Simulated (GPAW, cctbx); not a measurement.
# WO2: what bonding does to one electron reflection, worked out

WO2, P4_2/mnm (no. 136), a = 5.0073 Å, b = 5.0073 Å, c = 2.6890 Å, α = 90.00°, β = 90.00°, γ = 90.00°.

```
atom  mult.       x       y  z
  W1      2       0       0  0
  O1      4  0.2786  0.2786  0
```

The structure was built from the rutile structure type, with a starting volume within about 10 % of a database entry's, and then relaxed; it need not be the stable form.

A DFT run (GPAW, PBE, 550 eV, 7×4×4 k-points (along the axes of the calculation cell), Fermi–Dirac width 0.05 eV) gives the static X-ray structure factor of 210 as 7.498 e for the conventional cell; superposed free atoms give 7.203 e. **Problem.** Find the Fourier component V of the crystal potential and the two-beam extinction distance at 300 kV in both cases.

### 1. Geometry

The cell volume is Ω = 67.42 Å³ and d(210) = 2.2393 Å, so g = 1/d = 0.4466 Å⁻¹.

### 2. The nuclei

Electrons feel nuclei as well as electrons, so the nuclear charges are summed with the same phases.

Phase sums Σ exp(2πi h·x), turned so that the total is real and positive: W 0.000, O +1.385. Then F_Z = 74 × (0.000) + 8 × (+1.385) = 11.08 e. The electron term has the same sign for this reflection.

### 3. Mott–Bethe

Poisson's equation, term by term, gives V = (e/4πε₀)(F_Z − F)/(πΩg²), with e/4πε₀ = 14.3996 V Å.

The prefactor is 14.3996 × 2.2393²/(π × 67.42) = 0.34090 V per electron. Free atoms: (11.08 − 7.203) × 0.34090 = 1.321 V. Crystal: (11.08 − 7.498) × 0.34090 = 1.220 V. F changes by +4.10 % and V by -7.6 %: the same 0.29 e is measured against F_Z − F = 3.9 e in place of F = 7.2 e.

### 4. Extinction distance

In the two-beam case ξ = 1/(λU) with U = 2γm₀eV/h², that is ξ = 150.41 V Å²/(γλV).

At 300 kV, λ = 0.01969 Å and γ = 1.5871. Free atoms: ξ = 3644 Å. Crystal: ξ = 3944 Å. The thickness fringes go as sin²(πt/ξ), so the two patterns slip by a quarter of a period when t|1/ξ₁ − 1/ξ₀| = 1/4, at t ≈ 1197 nm, thicker than usual samples. Thermal motion, absorption and many-beam coupling, left out here, change a real pattern.

### 5. Answer

V(210) is 1.22 V against 1.32 V, and ξ is 3944 against 3644 Å. Limits: static atoms, two beams.

Run times and hardware (WO2), on shared hosts:

| program | run | level | atoms | k-mesh | cutoff | hardware | wall time |
| --- | --- | --- | --- | --- | --- | --- | --- |
| GPAW | relaxation | PBE | 6 | 5×3×3 | 900 eV | 4 MPI ranks of AMD EPYC 7B13 (Zen 3) | 2 min |
| GPAW | SCF and density | PBE | 6 | 7×4×4 | 550 eV | 4 MPI ranks of AMD EPYC 7B13 (Zen 3) | 22 s |
| cctbx | structure factors | – | – | – | – | 1 thread of AMD EPYC 7B13 (Zen 3) | 0.34 s |

Each time is that of one step. Some steps read the files of earlier runs, which need not all be listed here.

[Outputs are excerpts: Python notices, other lines and further rows are left out; steps that failed or that the build refused (PBEsol, TPSS) are not shown.]

[Logs are printed without paths, hosts, clocks, repeated set-up lines and the standing remarks that a program may print on its own settings, such as how far it seeks lower states.]
